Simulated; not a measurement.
# Y on Cu(111): change of the work function

Aim: the work function of Cu(111) at several coverages of Y (fcc site), and the dipole that each adsorbate carries.

Method: plane-wave DFT, PBE, built-in PAW.

Most raw output is cut from this account.

## Step 1: Set-up

The cell holds 4 atoms: 4 Cu. Cell: a = 2.553 Å, b = 2.553 Å, c = 24.253 Å, α = 90.0°, β = 90.0°, γ = 60.0°. Vacuum lies along c.

Coordinates:

```cif
data_structure
_symmetry_space_group_name_H-M 'P 1'
_symmetry_Int_Tables_number 1
_cell_length_a 2.5527
_cell_length_b 2.5527
_cell_length_c 24.2527
_cell_angle_alpha 90.000
_cell_angle_beta 90.000
_cell_angle_gamma 60.000
_cell_volume 136.86
loop_
_atom_site_label
_atom_site_type_symbol
_atom_site_fract_x
_atom_site_fract_y
_atom_site_fract_z
_atom_site_occupancy
Cu1 Cu 0.00000 0.00000 0.37109 1
Cu2 Cu 0.33333 0.33333 0.45703 1
Cu3 Cu 0.66667 0.66667 0.54297 1
Cu4 Cu 0.00000 0.00000 0.62891 1
```

## Step 2: The clean slab

The bare slab comes first, as the zero from which every change is counted. The two lowest layers are held at bulk places and the upper ones relax. The dipole correction removes the false field that a one-sided slab makes across the periodic vacuum, so each face gets a flat vacuum level of its own.

File input.yaml:

```yaml
crystal:
  lattice:
    - [2.5526554801, 0.0, 0.0]
    - [1.27632774, 2.2106644929, 0.0]
    - [0.0, 0.0, 24.2527034153]
  atoms:
    - { symbol: Cu, position: [0.0, 0.0, 0.3710926508] }
    - { symbol: Cu, position: [0.3333333333, 0.3333333333, 0.4570308836] }
    - { symbol: Cu, position: [0.6666666667, 0.6666666667, 0.5429691164] }
    - { symbol: Cu, position: [0.0, 0.0, 0.6289073492] }
kpoints:
  mp_grid: { grid: [12, 12, 1] }
hamiltonian:
  xc: pbe
scf:
  occupations: { method: fermi_dirac, width: 0.1 }
  convergence: { dr2_threshold: 1.0e-08 }
efield:
  axis: 3
  dipole_correction: true
  ramp_position: 0.97
  ramp_width: 0.06
relax:
  f_tol: 0.02
  max_steps: 60
  constraints: [{ sites: [0, 1] }]
output:
  write_potential: true
  write_density: true
  volumetric_format: npy
```

Launch:

```
dft run input.yaml --threads 4 --pin off --max-ram 16384MiB --backend cpu --events-out ev --progress --plain --runs-dir out
```

It took 5 s on 4 threads of Arm Neoverse V1, shared host; peak memory 0.47 GiB.

Hardly anything moved in the relaxation; the energy changed by under 0.2 meV an atom.

This step gave:

| Item | Value |
| --- | --- |
| energy at zero smearing | -26499.7681 eV |
| work function, upper face | 4.786 eV |
| dipole along the normal | -2.12e-6 e·Å |

Running mean over 2.084 Å of the planar mean; the ramp of the sawtooth is left out. Electron's electrostatic potential energy less the Fermi level against z:

```csv
z (Å),electron's electrostatic potential energy less the Fermi level (eV)
3.0,4.79
3.5,4.79
4.0,4.79
4.5,4.78
5.0,4.78
5.5,4.77
6.0,4.73
6.5,4.60
7.0,4.11
7.5,2.00
8.0,-2.75
8.5,-7.12
9.0,-8.54
9.5,-8.74
10.0,-8.78
10.5,-8.81
11.0,-8.83
11.5,-8.82
12.0,-8.81
12.5,-8.81
13.0,-8.82
13.5,-8.82
14.0,-8.79
14.5,-8.76
15.0,-8.69
15.5,-8.16
16.0,-5.25
16.5,-0.203
17.0,3.41
17.5,4.43
18.0,4.68
18.5,4.76
19.0,4.78
19.5,4.78
20.0,4.79
20.5,4.79
21.0,4.79
```

The work function of the upper face is 4.79 eV.

## Step 3: Adsorbate added, k-mesh 4×4×1, coverage 0.111 ML

System of this step: YCu36 (Y/Cu(111)). The cell holds 37 atoms: 36 Cu and 1 Y. Cell: a = 7.658 Å, b = 7.658 Å, c = 27.224 Å, α = 90.0°, β = 90.0°, γ = 60.0°. Vacuum lies along c.

The clean slab as it ended is repeated in the plane and the adsorbate is set on one face; the cell's size fixes the coverage, and the k-mesh shrinks with it to keep the sampling density about even. Adsorbate and upper layers relax, since the dipole depends on the height.

File input.yaml:

```yaml
crystal:
  lattice:
    - [7.6579664403, 1.0e-10, 0.0]
    - [3.8289832201, 6.6319934787, 0.0]
    - [0.0, 0.0, 27.2238679849]
  atoms:
    - { symbol: Cu, position: [0.0, 0.0, 0.3305922584] }
    - { symbol: Cu, position: [0.1111111111, 0.1111111111, 0.4071513452] }
    - { symbol: Cu, position: [0.2222222222, 0.2222222222, 0.483710432] }
    - { symbol: Cu, position: [0.0, 0.0, 0.5602695188] }
    - { symbol: Cu, position: [0.0, 0.3333333333, 0.3305922584] }
    - { symbol: Cu, position: [0.1111111111, 0.4444444444, 0.4071513452] }
    - { symbol: Cu, position: [0.2222222222, 0.5555555556, 0.483710432] }
    - { symbol: Cu, position: [0.0, 0.3333333333, 0.5602695188] }
    - { symbol: Cu, position: [0.0, 0.6666666667, 0.3305922584] }
    - { symbol: Cu, position: [0.1111111111, 0.7777777778, 0.4071513452] }
    - { symbol: Cu, position: [0.2222222222, 0.8888888889, 0.483710432] }
    - { symbol: Cu, position: [0.0, 0.6666666667, 0.5602695188] }
    - { symbol: Cu, position: [0.3333333333, 0.0, 0.3305922584] }
    - { symbol: Cu, position: [0.4444444444, 0.1111111111, 0.4071513452] }
    - { symbol: Cu, position: [0.5555555556, 0.2222222222, 0.483710432] }
    - { symbol: Cu, position: [0.3333333333, 0.0, 0.5602695188] }
    - { symbol: Cu, position: [0.3333333333, 0.3333333333, 0.3305922584] }
    - { symbol: Cu, position: [0.4444444444, 0.4444444444, 0.4071513452] }
    - { symbol: Cu, position: [0.5555555556, 0.5555555556, 0.483710432] }
    - { symbol: Cu, position: [0.3333333333, 0.3333333333, 0.5602695188] }
    - { symbol: Cu, position: [0.3333333333, 0.6666666667, 0.3305922584] }
    - { symbol: Cu, position: [0.4444444444, 0.7777777778, 0.4071513452] }
    - { symbol: Cu, position: [0.5555555556, 0.8888888889, 0.483710432] }
    - { symbol: Cu, position: [0.3333333333, 0.6666666667, 0.5602695188] }
    - { symbol: Cu, position: [0.6666666667, 0.0, 0.3305922584] }
    - { symbol: Cu, position: [0.7777777778, 0.1111111111, 0.4071513452] }
    - { symbol: Cu, position: [0.8888888889, 0.2222222222, 0.483710432] }
    - { symbol: Cu, position: [0.6666666667, 0.0, 0.5602695188] }
    - { symbol: Cu, position: [0.6666666667, 0.3333333333, 0.3305922584] }
    - { symbol: Cu, position: [0.7777777778, 0.4444444444, 0.4071513452] }
    - { symbol: Cu, position: [0.8888888889, 0.5555555556, 0.483710432] }
    - { symbol: Cu, position: [0.6666666667, 0.3333333333, 0.5602695188] }
    - { symbol: Cu, position: [0.6666666667, 0.6666666667, 0.3305922584] }
    - { symbol: Cu, position: [0.7777777778, 0.7777777778, 0.4071513452] }
    - { symbol: Cu, position: [0.8888888889, 0.8888888889, 0.483710432] }
    - { symbol: Cu, position: [0.6666666667, 0.6666666667, 0.5602695188] }
    - { symbol: "Y", position: [0.1111111111, 0.1111111111, 0.6694077416] }
kpoints:
  mp_grid: { grid: [4, 4, 1] }
hamiltonian:
  xc: pbe
scf:
  occupations: { method: fermi_dirac, width: 0.1 }
  convergence: { dr2_threshold: 1.0e-08 }
efield:
  axis: 3
  dipole_correction: true
  ramp_position: 0.97
  ramp_width: 0.06
relax:
  f_tol: 0.02
  max_steps: 60
  constraints:
    - { sites: [0, 1, 4, 5, 8, 9, 12, 13, 16, 17, 20, 21, 24, 25, 28, 29, 32, 33] }
output:
  write_potential: true
  write_density: true
  volumetric_format: npy
```

It took 27 min on 4 threads; peak memory 9.9 GiB.

Step by step:

```csv
step,energy less that of the first step (eV),largest force component (eV/Å)
1,0.0000,2.1671
2,-0.4589,2.2457
3,-0.9203,1.9636
4,-1.2509,1.0901
5,-1.3868,0.2976
6,-1.4102,0.2209
7,-1.4498,0.0214
8,-1.4501,0.0016
```

The run keeps the 6 symmetry operations that it works with, so distortions that break them were not tested.

The atoms that moved most (Å):

```csv
atom,dx,dy,dz,length
Y37,0.000,0.000,-0.892,0.892
Cu20,-0.020,-0.011,0.090,0.093
Cu24,0.000,0.023,0.090,0.093
Cu32,0.020,-0.011,0.090,0.093
Cu8,0.000,0.050,-0.069,0.085
Cu4,-0.043,-0.025,-0.069,0.085
Cu16,0.043,-0.025,-0.069,0.085
Cu19,-0.005,-0.003,0.042,0.043
```

The relaxed structure:

```cif
data_structure
_symmetry_space_group_name_H-M 'P 1'
_symmetry_Int_Tables_number 1
_cell_length_a 7.6580
_cell_length_b 7.6580
_cell_length_c 27.2239
_cell_angle_alpha 90.000
_cell_angle_beta 90.000
_cell_angle_gamma 60.000
_cell_volume 1382.63
loop_
_atom_site_label
_atom_site_type_symbol
_atom_site_fract_x
_atom_site_fract_y
_atom_site_fract_z
_atom_site_occupancy
Cu1 Cu 0.00000 0.00000 0.33059 1
Cu2 Cu 0.11111 0.11111 0.40715 1
Cu3 Cu 0.22274 0.22274 0.48280 1
Cu4 Cu 0.99624 0.99624 0.55773 1
Cu5 Cu 0.00000 0.33333 0.33059 1
Cu6 Cu 0.11111 0.44444 0.40715 1
Cu7 Cu 0.22311 0.55511 0.48527 1
Cu8 Cu 0.99624 0.34085 0.55773 1
Cu9 Cu 0.00000 0.66667 0.33059 1
Cu10 Cu 0.11111 0.77778 0.40715 1
Cu11 Cu 0.22274 0.88786 0.48280 1
Cu12 Cu 0.99973 0.66680 0.56172 1
Cu13 Cu 0.33333 0.00000 0.33059 1
Cu14 Cu 0.44444 0.11111 0.40715 1
Cu15 Cu 0.55511 0.22311 0.48527 1
Cu16 Cu 0.34085 0.99624 0.55773 1
Cu17 Cu 0.33333 0.33333 0.33059 1
Cu18 Cu 0.44444 0.44444 0.40715 1
Cu19 Cu 0.55511 0.55511 0.48527 1
Cu20 Cu 0.33160 0.33160 0.56358 1
Cu21 Cu 0.33333 0.66667 0.33059 1
Cu22 Cu 0.44444 0.77778 0.40715 1
Cu23 Cu 0.55824 0.88755 0.48294 1
Cu24 Cu 0.33160 0.67013 0.56358 1
Cu25 Cu 0.66667 0.00000 0.33059 1
Cu26 Cu 0.77778 0.11111 0.40715 1
Cu27 Cu 0.88786 0.22274 0.48280 1
Cu28 Cu 0.66680 0.99973 0.56172 1
Cu29 Cu 0.66667 0.33333 0.33059 1
Cu30 Cu 0.77778 0.44444 0.40715 1
Cu31 Cu 0.88755 0.55824 0.48294 1
Cu32 Cu 0.67013 0.33160 0.56358 1
Cu33 Cu 0.66667 0.66667 0.33059 1
Cu34 Cu 0.77778 0.77778 0.40715 1
Cu35 Cu 0.88755 0.88755 0.48294 1
Cu36 Cu 0.66680 0.66680 0.56172 1
Y37 Y 0.11111 0.11111 0.63666 1
```

Numbers from this step:

```
energy at zero smearing        : -242346.1404 eV
work function, upper face      : 2.594 eV
work function, lower face      : 4.827 eV
dipole along the normal        : 0.6267 e·Å
step between the vacuum levels : -2.233 eV
```

Running mean over 2.084 Å of the planar mean; the ramp of the sawtooth is left out. The electron's electrostatic potential energy less the Fermi level by z:

```csv
z (Å),electron's electrostatic potential energy less the Fermi level (eV)
4,4.83
5,4.82
6,4.77
7,4.13
8,-2.74
9,-8.55
10,-8.80
11,-8.85
12,-8.83
13,-8.81
14,-8.64
15,-8.71
16,-6.42
17,0.0761
18,0.839
19,2.08
20,2.50
21,2.58
22,2.59
23,2.59
24,2.59
```

The relaxation took 8 steps and lowered the energy by 1.5 eV; the largest force on the free atoms ends at 0.0016 eV/Å.

The covered face has 2.59 eV, -2.19 eV against the clean one; the bare back face has moved by +0.04 eV, a measure of how thin the slab is.

(Continued in part 2 of 2.)

[Logs are printed without paths, hosts, clocks, repeated set-up lines and the standing remarks that a program may print on its own settings, such as how far it seeks lower states.]

[Hosts, paths, dates, database ids (printed as entryN), source tags and the programs' standing remarks are cut or masked in the printed files.]

[Maps of the electrostatic potential energy from the program leave out the sawtooth potential of an applied field or a dipole correction, so their vacuum need not be flat; planar profiles and work functions include it.]
